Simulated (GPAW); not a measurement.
# W chain with a Ti atom bridging one bond: current against bias, fitted and tested on a withheld row

System: W chain with a Ti atom bridging one bond, 14 W and 1 Ti in the cell. Cell as run: a = 9.000, b = 9.000, c = 31.700 Å, angles 90.0, 90.0, 90.0°, 15 atoms. From the study “Ballistic transport through a W chain with a Ti atom bridging one bond, cheap and dear”.

Method: GPAW LCAO, PAW setups; Landauer transmission from Green's functions with principal layers (ASE), zero bias; GPAW LCAO, PAW setups; Landauer transmission from Green's functions with principal layers (ASE), zero bias (GPAW 26.7.0). Settings shared by all rows: DZP basis, PBE, grid spacing 0.2 Å, smearing width 0.1 eV, energies (-3, 3, 0.075) eV, broadening 0.0001 eV, 1×1×3 SCF mesh, 10 k-points along the leads, period 11.25 Å, temperature 200 K. The geometry was built from estimated bond lengths and not relaxed, so the numbers describe this model structure. The run had no spin polarisation, so a magnetic state, which chains and small molecules with open shells often have, wasn't tested. Spin-orbit coupling is left out, which matters for the heavy atoms here. The currents use the zero-bias T(E) throughout, which holds only while the bias is small against the distance to the nearest feature.

Current through one cell, from the zero-bias transmission. not self-consistent under bias; the bias window is split evenly.

Results; the value marked ? is withheld:

```csv
bias (V),current (μA)
0.1,30.5
0.2,61.0
0.5,152.2
1,?
1.5,444.9
2,549.9
```

Q: Choose a law, fit it, and give the withheld current (bias = 1 V).

**Law.** With a transmission fixed at zero bias and a window split evenly, the current is odd in the bias: the first term is the conductance and the next ones follow the change of the transmission across the window. In symbols, I = c1 V + c3 V³ + c5 V⁵, with current in μA.

**Fit.** Least squares on 5 rows gives c1 = 304.29, c3 = 1.6146 and c5 = -2.2374.

```csv
bias (V),computed,fit,computed − fit
0.1,30.5,30.43,0.07
0.2,61.0,60.87,0.13
0.5,152.2,152.28,-0.08
1.5,444.9,444.89,0.01
2,549.9,549.90,0.00
```

In this fit the linear term is a conductance of 3.93 G₀ (G₀ = 77.48 μS).

**Prediction.** At bias = 1 V the law predicts 303.67 μA. The computed value is 302.8 μA, 0.87 below the prediction (0.3 % of it). The row lies between fitted rows, so this is an interpolation. The miss is 12 times the rms residual of the fit, 0.07.

Measured cost: 1.8 min on 1 thread of AMD EPYC 9R45 (Zen 5), shared host (GPAW, transmission, PBE, LCAO, TiW14, 15 atoms, k-mesh 1×1×3, basis dzp, transverse mesh 1×1).

[Logs are printed without paths, hosts, clocks, repeated set-up lines and the standing remarks that a program may print on its own settings, such as how far it seeks lower states.]

[Hosts, paths, dates, database ids (printed as entryN), source tags and the programs' standing remarks are cut or masked in the printed files.]
